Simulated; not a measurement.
## GePt (model cell, started as CsCl type): phonon inputs changed

Aim: a phonon run on GePt (model cell, started as CsCl type) at the usual settings, then tests of other inputs against it.

Main program and level: unnamed code; DFT r2SCAN, scalar-relativistic, plane waves, PAW.

The structure was built from a prototype and need not be the compound's stable phase.

**1. The structure**

It takes space group Pm-3m (No. 221, cubic). The conventional cell has a = 3.157 Å, b = 3.157 Å, c = 3.157 Å, α = 90.00°, β = 90.00°, γ = 90.00°. Nearest to Pt lie 8 Ge at 2.73 Å. Nearest to Ge lie 8 Pt at 2.73 Å. Farther neighbours are not listed.

**2. Linear response at the zone centre**

The cell comes from relaxations at this level that are not shown. The zone centre comes first: it holds the modes that light can see, as far as symmetry allows. No field response is asked, since the mesh shows no gap.

Contents of input.yaml:

```yaml
crystal:
  lattice:
    - [3.1569466852, 0.0, 0.0]
    - [0.0, 3.1569466852, 0.0]
    - [0.0, 0.0, 3.1569466852]
  atoms:
    - { symbol: Pt, position: [0.0, 0.0, 0.0] }
    - { symbol: Ge, position: [0.5, 0.5, 0.5] }
kpoints:
  mp_grid: { grid: [16, 16, 16] }
hamiltonian:
  xc: r2scan
scf:
  occupations: { method: methfessel_paxton, width: 0.2 }
output:
  eigenvalues: true
phonons:
  method: dfpt
```

On the command line:

```console
> dft run input.yaml --threads 4 --pin off --max-ram 7168MiB --backend cpu --events-out ev --progress --plain --runs-dir out
```

Numbers of over 12 decimals in the logs are rounded to 6 here.

Log:

```text
Engine: dft, aarch64-unknown-linux-gnu
Pseudopotentials: kind: paw
Pseudopotential: Pt, paw, valence charge 18, recommended cutoff 500 eV (meta_gga), Pt.paw
Pseudopotential: Ge, paw, valence charge 14, recommended cutoff 500 eV (meta_gga), Ge.paw
Functional definition: r2SCAN
  parameter k0 = 0.174
  parameter k1 = 0.065
  parameter a1 = 4.9479
  exchange = r2scan_x(k0 = k0, k1 = k1, a1 = a1)
  correlation = r2scan_c
Crystal: 2 atoms, lattice volume = 31.463 Å³
Basis set: ecut = 500 eV, 799 PW (Γ), exchange–correlation on 120×120×120 points (125 copies of the dense FFT grid, shifted against one another)
Bands: 20, of which v1, the nominal top of the filled ones, is band 16 counted from 1 (15 counted from 0)
Symmetry: 48 space group operations
k-points: 405 of 4096 (irreducible under 8 space group operations, time reversal used)
Non-local potential: Pt, projectors of the file, l = 0: 3, l = 1: 2, l = 2: 2, l = 3: 1
Non-local potential: Ge, projectors of the file, l = 0: 2, l = 1: 2, l = 2: 3, l = 3: 1
PAW form: soft (Blöchl's): semilocal exchange-correlation on the pseudo side does not see the compensation charge
PAW frozen core: Pt, regenerated for the run's functional (the file was generated under x = pbe(κ = 0.804, μ = 0.219515), c = pbe(β = 0.066725))
PAW frozen core: Ge, regenerated for the run's functional (the file was generated under x = pbe(κ = 0.804, μ = 0.219515), c = pbe(β = 0.066725))
PAW one-centre angular grid: Pt, 590 points (default); XC on 160 Gauss nodes
PAW one-centre angular grid: Ge, 590 points (default); XC on 160 Gauss nodes
Initial density: superposition of atomic densities (neutral atoms: chi_scale 0, normalization atom), corrected by the library's trained network
Initial wavefunctions: pseudopotential atomic-orbital guess
Functional: x = r2scan, c = r2scan; τ floored in thin density (d = 2e-4 eV/Å³)
SCF iter   1: F=—  HF=-16839.725429 eV  |F-HF|=—  |Δ(HF+E_count)|=         —  Δρ=1.10e-2  dr2=3.22e-2  dr2_τ=1.07e-2  ethr=1.77e-3  ⟨swp⟩=4.9  Hψ=31999  notcnv=0
preconditioner: auto → none  [metal: Δε(μ)=0.023 eV  Ē_g=18.814 eV  σ=0.200 eV  W_gap=0.10  n_scr=6 (ndim 8)  ℏωp=32.4 eV  f_vac=0.000  D(μ)=0.87/eV (n_scr^D=6)  sad-step TF]
SCF iter   2: F=—  HF=-16839.736056 eV  |F-HF|=—  |Δ(HF+E_count)|=   1.06e-2  S|Δr|=    0.00e0  Δρ=4.27e-3  dr2=3.46e-3  dr2_τ=8.77e-4  ethr=1.01e-4  ⟨swp⟩=2.0  Hψ=15859  notcnv=0
SCF iter   3: F=—  HF=-16839.736700 eV  |F-HF|=—  |Δ(HF+E_count)|=   6.45e-4  S|Δr|=    0.00e0  Δρ=1.69e-3  dr2=6.33e-4  dr2_τ=9.16e-5  ethr=1.08e-5  ⟨swp⟩=2.0  Hψ=10671  notcnv=0
SCF iter   4: F=—  HF=-16839.736749 eV  |F-HF|=—  |Δ(HF+E_count)|=   4.87e-5  S|Δr|=    0.00e0  Δρ=7.74e-4  dr2=1.93e-4  dr2_τ=2.45e-5  ethr=1.98e-6  ⟨swp⟩=2.0  Hψ=12819  notcnv=0
SCF iter   5: F=—  HF=-16839.736729 eV  |F-HF|=—  |Δ(HF+E_count)|=   2.07e-5  S|Δr|=    0.00e0  Δρ=3.86e-4  dr2=4.57e-5  dr2_τ=1.29e-6  ethr=6.03e-7  ⟨swp⟩=1.9  Hψ=12362  notcnv=0
SCF iter   6: F=—  HF=-16839.736728 eV  |F-HF|=—  |Δ(HF+E_count)|=   6.69e-7  S|Δr|=    0.00e0  Δρ=1.13e-4  dr2=3.82e-6  dr2_τ=8.10e-8  ethr=1.43e-7  ⟨swp⟩=2.3  Hψ=11165  notcnv=0
SCF iter   7: F=—  HF=-16839.736733 eV  |F-HF|=—  |Δ(HF+E_count)|=   4.68e-6  S|Δr|=    0.00e0  Δρ=1.70e-5  dr2=1.16e-7  dr2_τ=2.29e-9  ethr=1.19e-8  ⟨swp⟩=2.0  Hψ=10896  notcnv=0
SCF iter   8: F=—  HF=-16839.736733 eV  |F-HF|=—  |Δ(HF+E_count)|=   3.51e-7  S|Δr|=    0.00e0  Δρ=1.05e-6  dr2=3.85e-10  dr2_τ=1.99e-11  ethr=3.63e-10  ⟨swp⟩=2.0  Hψ=12593  notcnv=0
SCF iter   9: F=-16839.736733 eV  HF=-16839.736733 eV  |F-HF|=0.00e0  |Δ(HF+E_count)|=  2.04e-10  S|Δr|=    0.00e0  Δρ=9.54e-8  dr2=2.85e-12  dr2_τ=6.96e-13  ethr=1.00e-12  ⟨swp⟩=4.1  Hψ=40646  notcnv=0
SCF 1 converged in 9 iterations: F = -16839.736733 eV  dr2 = 2.85e-12
  greatest PAW one-centre occupation: 1.000 electrons in one spin orbital (limit 2), on the Pt atom at site 0 (counted from 0), in its partial waves of l = 0
DFPT response loops at Γ: preconditioner auto → Kerker (q_TF=auto, 2.736 Å⁻¹) (partly filled bands, converged f_vac=0.000); β = 1.00, the filter's whole step (`scf.mixing.beta` (0.50) is not read by the response loops under this deck's `scf.mixing.preconditioner`; to damp them name `kerker` or `kerker_dos`, under which they read `scf.mixing.beta`, and type it under 1.00, their step now; both keys bind the ground state too); Broyden in place of MSR1
SCF converged after 9 iterations
Stability not checked: this state was not tested for a lower state beside it, because cold or Methfessel-Paxton smearing, or corrected tetrahedra, fill the levels in a way that the test cannot read (fill_not_monotonic; see scf.lower_state_search)
Free energy (F): -16839.736733 eV
Harris-Foulkes:  -16839.736733 eV  (|F-HF|=0.00e0)
Internal energy: -16839.736464 eV  (E = F + TS)
E sigma→0 (E₀):  -16839.736666 eV
Entropy (-TS):   -0.000269 eV (-0.135 meV/atom)
Fermi energy:    18.240030 eV
--- Per-component energies (eV) ---
  E_band       = -266.830735
  E_kinetic    = 750.954569
  E_local      = -3545.822504  (includes V_loc(G=0)·N_el)
  E_nonlocal   = 621.634751
  E_hartree    = 1454.628922
  E_xc         = -319.837747
  E_vxc        = -407.066230  (∫ρ·V_xc dr)
  E_paw        = -11513.375410  (= ΣΔE_a)
  E_vpaw       = -621.663068  (= ΣTr[D̂ρ^β])
  E_aug_tail   = 0.000173  (compensation charges beyond the density's cutoff)
  E_vtau       = 25.873636  (kinetic-family band-sum trace: ∫τ·v_τ [+ j·A + Jᵃ·Aᵃ] dr)
  E_ewald      = -4286.601956
  E_core_change = -1.317260  (= ΣΔE_core)
  E_smearing   = -0.000269  (= −TS)
  E_closure    = 0.000000  (closes the sum)
  Σ components = -16839.736733   (vs F -16839.736733, Δ=0.00e0)
--- Band table (eV; the first three rows and the last of 405) ---
  k-point 0: bands = [... 12 lower, 15.7298, 15.7298, 15.7298, 20.0645, 20.0645, 20.0645, 23.4190, 28.7549]
  k-point 1: bands = [... 12 lower, 15.6273, 15.6273, 15.7339, 19.5393, 20.2343, 20.2343, 23.8639, 28.6293]
  k-point 2: bands = [... 12 lower, 15.3658, 15.3658, 15.7457, 18.5203, 20.6983, 20.6983, 24.6355, 28.2881]
  k-point 404: bands = [... 12 lower, 12.6679, 16.8478, 16.8478, 20.8422, 20.8422, 20.8422, 22.5911, 22.5911]
--- Phonons (Γ-DFPT): 2 representative perturbations + reference, on 405 of 4096 k-points (Σ response iterations 15) ---
  k mesh reduced under 8 symmetry operations, with k and −k counted as one. Each operation leaves every solved perturbation unchanged. A smaller set is not considered because the functional reads the kinetic-energy density
  ASR residual: 7.189e-5 → 0.000e0 eV/Å²; symmetrization residual: 2.786e-5 eV/Å²
  ASR residual per site (eV/Å²): 7.19e-5 3.21e-5
  Γ frequencies (cm⁻¹): 0.00 0.00 0.00 57.63 57.63 57.63
  non-analytic LO–TO correction: not included (Born effective charges unavailable; polar crystals: no LO–TO splitting at Γ)
```

Run time: 1.9 min. Hardware: 4 threads of Arm Neoverse N1, shared host; peak memory 1.3 GiB; 7.2 min of CPU time.

In the SCF lines HF is the Harris–Foulkes energy and dr2 the Hartree energy of the density residual, in eV; the loop may stop once dr2 is under the threshold and the program's other checks hold. Hψ counts applications of the Hamiltonian.

Numbers from this step:

| Quantity | Value |
| --- | --- |
| volume per atom | 15.73 Å³ |
| gap on the k-mesh | 0 eV |
| sum-rule residual before enforcement | 7.19e-5 eV/Å² |
| point group | m-3m |
| highest optical mode at the zone centre (no LO-TO term) | 57.63 cm⁻¹ |
| lowest optical zone-centre mode | 57.63 cm⁻¹ |

Patterns of degenerate modes are one choice out of their space. The modes at Γ (shares of kinetic energy by element, %):

| mode | frequency (cm⁻¹) | symmetry | Pt % | Ge % |
| --- | --- | --- | --- | --- |
| 1 | 0.0 | acoustic | 73 | 27 |
| 2 | 0.0 | acoustic | 73 | 27 |
| 3 | 0.0 | acoustic | 73 | 27 |
| 4 | 57.6 | T1u | 27 | 73 |
| 5 | 57.6 | T1u | 27 | 73 |
| 6 | 57.6 | T1u | 27 | 73 |

Displacements in mode 5 (57.6 cm⁻¹), the largest set to 1:
```
Pt1  0.00  0.00 -0.37
Ge2  0.00  0.00  1.00
```

Before it was imposed, the acoustic sum rule was missed by 7.2e-5 eV/Å². Small misses are needed for a sound result but don't prove that mesh and cutoff are converged. The lowest optical mode is real, 57.6 cm⁻¹.

**3. Phonons on a q mesh**

Stability and thermal properties need the whole zone. Linear response on a 2×2×2 q mesh gives force constants as far as a supercell of that size would.

input.yaml, as its differences from that of step 2:

```diff
@@ -18 +18,8 @@
   method: dfpt
+  qmesh: [2, 2, 2]
+  temperatures: { t_max: 1000, t_step: 50 }
+  qpath:
+    path:
+      - [[0.0, 0.0, 0.0], [0.0, 0.5, 0.0], [0.5, 0.5, 0.0], [0.0, 0.0, 0.0], [0.5, 0.5, 0.5], [0.0, 0.5, 0.0]]
+      - [[0.5, 0.5, 0.5], [0.5, 0.5, 0.0]]
+    npoints: 10
```

Log:

```text
[...]
Crystal: 2 atoms, lattice volume = 31.463 Å³
Basis set: ecut = 500 eV, 799 PW (Γ), exchange–correlation on 120×120×120 points (125 copies of the dense FFT grid, shifted against one another)
Bands: 20, of which v1, the nominal top of the filled ones, is band 16 counted from 1 (15 counted from 0)
[... 1 set-up line as in the run before ...]
k-points: 405 of 4096 (irreducible under 8 space group operations, time reversal used)
[...]
SCF iter   1: F=—  HF=-16839.725429 eV  |F-HF|=—  |Δ(HF+E_count)|=         —  Δρ=1.10e-2  dr2=3.22e-2  dr2_τ=1.07e-2  ethr=1.77e-3  ⟨swp⟩=4.9  Hψ=31999  notcnv=0
[...]
SCF iter   9: F=-16839.736733 eV  HF=-16839.736733 eV  |F-HF|=0.00e0  |Δ(HF+E_count)|=  2.04e-10  S|Δr|=    0.00e0  Δρ=9.54e-8  dr2=2.85e-12  dr2_τ=6.96e-13  ethr=1.00e-12  ⟨swp⟩=4.1  Hψ=40646  notcnv=0
SCF 1 converged in 9 iterations: F = -16839.736733 eV  dr2 = 2.85e-12
[...]
Basis set: ecut = 500 eV, 799 PW (Γ), exchange–correlation on 96×96×96 points (64 copies of the dense FFT grid, shifted against one another)
k-points: 165 of 4096
[...]
iter 1 solved again at ethr=5.28e-9 eV; its pass at ethr=3.10e-3 eV (dr2=1.69e-6 eV) is discarded
SCF iter   1: F=—  HF=-16839.736733 eV  |F-HF|=—  |Δ(HF+E_count)|=         —  Δρ=2.10e-7  dr2=1.43e-11  dr2_τ=2.01e-12  ethr=5.28e-9  ⟨swp⟩=3.7  Hψ=23712  notcnv=0
eigensolver tolerance schedule: the retry pair's looser diagonalisation over-reported the residual by 117954.63 of it (diagonalisation noise at 0.25 of the residual, at the tolerance the schedule requests for it); recorded, not acted on — ethr = c·dr2/N_el stays at c = 1.0e-1
[...]
SCF iter   2: F=-16839.736733 eV  HF=-16839.736733 eV  |F-HF|=3.64e-12  |Δ(HF+E_count)|=   1.88e-9  S|Δr|=    0.00e0  Δρ=1.18e-7  dr2=7.81e-12  dr2_τ=9.10e-13  ethr=1.00e-12  ⟨swp⟩=2.7  Hψ=13613  notcnv=0
SCF 2 converged in 2 iterations: F = -16839.736733 eV  dr2 = 7.81e-12
phonons: the bands overlap, so this run is a metal and interpolates without the dipole-dipole term. If the crystal is really an insulator or semiconductor, its LO-TO splitting is missing
[...]
NSCF: frozen V_eff on 165 k-points
[...]
SCF converged after 9 iterations
[...]
Free energy (F): -16839.736733 eV
[...]
Internal energy: -16839.736464 eV  (E = F + TS)
E sigma→0 (E₀):  -16839.736666 eV
Entropy (-TS):   -0.000269 eV (-0.135 meV/atom)
Fermi energy:    18.240030 eV
[...]
--- Band table (eV; the first three rows and the last of 405) ---
  k-point 0: bands = [... 12 lower, 15.7298, 15.7298, 15.7298, 20.0645, 20.0645, 20.0645, 23.4190, 28.7549]
  k-point 1: bands = [... 12 lower, 15.6273, 15.6273, 15.7339, 19.5393, 20.2343, 20.2343, 23.8639, 28.6293]
  k-point 2: bands = [... 12 lower, 15.3658, 15.3658, 15.7457, 18.5203, 20.6983, 20.6983, 24.6355, 28.2881]
  k-point 404: bands = [... 12 lower, 12.6679, 16.8478, 16.8478, 20.8422, 20.8422, 20.8422, 22.5911, 22.5911]
[...]
ASR residual: 7.189e-5 → 0.000e0 eV/Å²; symmetrization residual: 2.786e-5 eV/Å²
  ASR residual per site (eV/Å²): 7.19e-5 3.21e-5
  Γ frequencies (cm⁻¹): 0.00 0.00 0.00 57.63 57.63 57.63
--- Phonons (arbitrary-q DFPT): 4 irreducible q on the 2×2×2 mesh ---
  q = [0.0000, 0.0000, 0.0000] (star 1, of the zone-centre solve; hermiticity 8.62e-5, symmetrization 2.23e-12): -0.00 0.00 0.00 57.63 57.63 57.63
  q = [0.0000, 0.0000, -0.5000] (star 3, 4 solved perturbations in 2268 linear systems a pass and spin channel, the states on 729 of 4096 k-point pairs; hermiticity 9.70e-14, symmetrization 1.31e-12): 44.90 44.90 52.55 88.84 88.84 191.44
[...]
q = [-0.5000, -0.5000, -0.5000] (star 1, 2 solved perturbations on 405 of 4096 k-point pairs; hermiticity 5.27e-13, symmetrization 1.07e-11): 75.20 75.20 75.20 141.40 141.40 141.40
  sum rule: each row above includes the acoustic sum rule's correction from the zone centre's row sums; it moved no ω² by more than (0.35 cm⁻¹)²
  mesh force constants: q→R imaginary residual 2.42e-17; ASR residual 7.189e-5 → 0.000e0 eV/Å²; symmetrization residual 3.997e-15 eV/Å²
  interpolated dispersion: 62 rows × 6 modes
  density of states and harmonic sums: on the 20×20×20 q-mesh, interpolated from the force constants of a 2×2×2 supercell (no non-analytic term)
  largest difference from the sums on the solved wave vectors: F 3.22e-1 eV, S 4.09e-4 and C_V 8.78e-5 eV/K
  zero-point energy: 0.026682 eV/cell   skipped modes (ω ≤ 0): 144, of them read as no rigid motion or as one in doubt: 141 (4.871e-1 modes/cell left out, lowest -44.68 cm⁻¹)   left out of the sums: 8.13e-2 of the cell's modes: C_V's classical limit lies that fraction below 3 k_B per atom; for a crystal, a wire or a layer, F and S can be off by more, and a phonons.interpolated_qmesh denser along its periods is the remedy for the sampling
```

Elapsed: 12 min, on 4 threads; peak memory 1.8 GiB.

Numbers from this step:

```yaml
lowest_frequency_on_the_path: -44.68 cm⁻¹
highest_frequency_on_the_path_or_at_a_solved_wavevector: 191.4 cm⁻¹
lowest_mode_on_the_q_mesh_acoustic_modes_at_gamma_apart: -44.68 cm⁻¹
```

Frequencies (cm⁻¹) solved at each irreducible wavevector; negative means imaginary. Frequencies by wavevector, by row:

| q in reciprocal lattice units | star | mode 1 | mode 2 | mode 3 | mode 4 | mode 5 | mode 6 |
| --- | --- | --- | --- | --- | --- | --- | --- |
| 0 0 0 | 1 | 0 | 0 | 0 | 57.6 | 57.6 | 57.6 |
| 0 0 -0.5 | 3 | 44.9 | 44.9 | 52.5 | 88.8 | 88.8 | 191.4 |
| 0 -0.5 -0.5 | 3 | -44.7 | -44.7 | -31.7 | 41.5 | 139.4 | 139.4 |
| -0.5 -0.5 -0.5 | 1 | 75.2 | 75.2 | 75.2 | 141.4 | 141.4 | 141.4 |

Symmetry leaves 4 wavevectors to solve. The lowest mode among them, the acoustic zeros apart, lies at q = (0, -0.5, -0.5) and is imaginary, 44.7i cm⁻¹, so the energy falls along it.

**4. Test: field response on**

The change under test: field response on. The response to a static field needs a gap. Against the base run the input also has no q mesh and a cap on SCF iterations.

input.yaml, the sections that differ from step 3:

```yaml
scf:
  occupations: { method: methfessel_paxton, width: 0.2 }
  max_iter: 90
phonons:
  method: dfpt
  dielectric: true
  rigid_motions: translations
# crystal, kpoints, hamiltonian, output: as in step 3
```

Log:

```text
[... 10 set-up lines as in the run before ...]
Crystal: 2 atoms, lattice volume = 31.463 Å³
Basis set: ecut = 500 eV, 799 PW (Γ), exchange–correlation on 120×120×120 points (125 copies of the dense FFT grid, shifted against one another)
Bands: 20, of which v1, the nominal top of the filled ones, is band 16 counted from 1 (15 counted from 0)
[... 1 set-up line as in the run before ...]
k-points: 405 of 4096 (irreducible under 8 space group operations, time reversal used)
[... 10 set-up lines as in the run before ...]
SCF iter   1: F=—  HF=-16839.725429 eV  |F-HF|=—  |Δ(HF+E_count)|=         —  Δρ=1.10e-2  dr2=3.22e-2  dr2_τ=1.07e-2  ethr=1.77e-3  ⟨swp⟩=4.9  Hψ=31999  notcnv=0
preconditioner: auto → none  [metal: Δε(μ)=0.023 eV  Ē_g=18.814 eV  σ=0.200 eV  W_gap=0.10  n_scr=6 (ndim 8)  ℏωp=32.4 eV  f_vac=0.000  D(μ)=0.87/eV (n_scr^D=6)  sad-step TF]
SCF iter   2: F=—  HF=-16839.736056 eV  |F-HF|=—  |Δ(HF+E_count)|=   1.06e-2  S|Δr|=    0.00e0  Δρ=4.27e-3  dr2=3.46e-3  dr2_τ=8.77e-4  ethr=1.01e-4  ⟨swp⟩=2.0  Hψ=15859  notcnv=0
SCF iter   3: F=—  HF=-16839.736700 eV  |F-HF|=—  |Δ(HF+E_count)|=   6.45e-4  S|Δr|=    0.00e0  Δρ=1.69e-3  dr2=6.33e-4  dr2_τ=9.16e-5  ethr=1.08e-5  ⟨swp⟩=2.0  Hψ=10671  notcnv=0
SCF iter   4: F=—  HF=-16839.736749 eV  |F-HF|=—  |Δ(HF+E_count)|=   4.87e-5  S|Δr|=    0.00e0  Δρ=7.74e-4  dr2=1.93e-4  dr2_τ=2.45e-5  ethr=1.98e-6  ⟨swp⟩=2.0  Hψ=12819  notcnv=0
SCF iter   5: F=—  HF=-16839.736729 eV  |F-HF|=—  |Δ(HF+E_count)|=   2.07e-5  S|Δr|=    0.00e0  Δρ=3.86e-4  dr2=4.57e-5  dr2_τ=1.29e-6  ethr=6.03e-7  ⟨swp⟩=1.9  Hψ=12362  notcnv=0
SCF iter   6: F=—  HF=-16839.736728 eV  |F-HF|=—  |Δ(HF+E_count)|=   6.69e-7  S|Δr|=    0.00e0  Δρ=1.13e-4  dr2=3.82e-6  dr2_τ=8.10e-8  ethr=1.43e-7  ⟨swp⟩=2.3  Hψ=11165  notcnv=0
SCF iter   7: F=—  HF=-16839.736733 eV  |F-HF|=—  |Δ(HF+E_count)|=   4.68e-6  S|Δr|=    0.00e0  Δρ=1.70e-5  dr2=1.16e-7  dr2_τ=2.29e-9  ethr=1.19e-8  ⟨swp⟩=2.0  Hψ=10896  notcnv=0
SCF iter   8: F=—  HF=-16839.736733 eV  |F-HF|=—  |Δ(HF+E_count)|=   3.51e-7  S|Δr|=    0.00e0  Δρ=1.05e-6  dr2=3.85e-10  dr2_τ=1.99e-11  ethr=3.63e-10  ⟨swp⟩=2.0  Hψ=12593  notcnv=0
SCF iter   9: F=-16839.736733 eV  HF=-16839.736733 eV  |F-HF|=0.00e0  |Δ(HF+E_count)|=  2.04e-10  S|Δr|=    0.00e0  Δρ=9.54e-8  dr2=2.85e-12  dr2_τ=6.96e-13  ethr=1.00e-12  ⟨swp⟩=6.1  Hψ=38954  notcnv=0
SCF 1 converged in 9 iterations: F = -16839.736733 eV  dr2 = 2.85e-12
[...]
Step failed. What follows is not a result of the run: it is the report of the last solve that finished, which converged after 9 SCF iterations.
Free energy (F): -16839.736733 eV
Harris-Foulkes:  -16839.736733 eV  (|F-HF|=0.00e0)
Internal energy: -16839.736464 eV  (E = F + TS)
E sigma→0 (E₀):  -16839.736666 eV
Entropy (-TS):   -0.000269 eV (-0.135 meV/atom)
Fermi energy:    18.240030 eV
--- Per-component energies (eV) ---
  E_band       = -266.830735
  E_kinetic    = 750.954569
  E_local      = -3545.822504  (includes V_loc(G=0)·N_el)
  E_nonlocal   = 621.634751
  E_hartree    = 1454.628922
  E_xc         = -319.837747
  E_vxc        = -407.066230  (∫ρ·V_xc dr)
  E_paw        = -11513.375410  (= ΣΔE_a)
  E_vpaw       = -621.663068  (= ΣTr[D̂ρ^β])
  E_aug_tail   = 0.000173  (compensation charges beyond the density's cutoff)
  E_vtau       = 25.873636  (kinetic-family band-sum trace: ∫τ·v_τ [+ j·A + Jᵃ·Aᵃ] dr)
  E_ewald      = -4286.601956
  E_core_change = -1.317260  (= ΣΔE_core)
  E_smearing   = -0.000269  (= −TS)
  E_closure    = -0.000000  (closes the sum)
  Σ components = -16839.736733   (vs F -16839.736733, Δ=0.00e0)
--- Band table (eV; the first three rows and the last of 405) ---
  k-point 0: bands = [... 12 lower, 15.7298, 15.7298, 15.7298, 20.0645, 20.0645, 20.0645, 23.4190, 28.7549]
  k-point 1: bands = [... 12 lower, 15.6273, 15.6273, 15.7339, 19.5393, 20.2343, 20.2343, 23.8639, 28.6293]
  k-point 2: bands = [... 12 lower, 15.3658, 15.3658, 15.7457, 18.5203, 20.6983, 20.6983, 24.6355, 28.2881]
  k-point 404: bands = [... 12 lower, 12.6679, 16.8478, 16.8478, 20.8422, 20.8422, 20.8422, 22.5911, 22.5911]
End of that report.
Error: Γ-DFPT ε∞ and Z* are undefined for a ground state with partly filled bands, as here, since free carriers in a crystal screen a static homogeneous field. In a gapped crystal the cause is smearing tails, as with the default Fermi–Dirac width of 0.1 eV at gaps under some 2 eV. If the crystal has a gap, set `scf.occupations.method: fixed`, or, in a phonon run without `phonons.dynamical_quadrupoles`, leave `phonons [...]
```

Wall time 14 s (4 threads); peak memory 0.61 GiB.

The run ended with an error after its SCF cycle had converged; no result of it is taken.

The fault put into the input: a field response asked of a metal.

**5. Summary of results**

* highest optical mode at the zone centre (no LO-TO term), base: 57.6 cm⁻¹
* lowest optical zone-centre mode, base: 57.6 cm⁻¹

What this shows: With field response on the run ended with an error: a field response asked of a metal. The base run itself has imaginary modes: it ran to its end, but the structure is not a minimum. The q mesh stands for a supercell only 6.3 Å across, so branches between the solved wavevectors are rough. With no gap, or one that is small against the smearing, the frequencies hang on the k mesh and the smearing, most of all near Kohn anomalies. Spin-orbit coupling is left out, which can matter for the heavy elements here. The starting cell was built on a prototype and not taken from a measurement, so the phase need not exist. These are harmonic frequencies at zero temperature: anharmonic shifts, linewidths and thermal expansion are left out.

[Logs are printed without paths, hosts, clocks, repeated set-up lines and the standing remarks that a program may print on its own settings, such as how far it seeks lower states.]

[Hosts, paths, dates, database ids (printed as entryN), source tags and the programs' standing remarks are cut or masked in the printed files.]
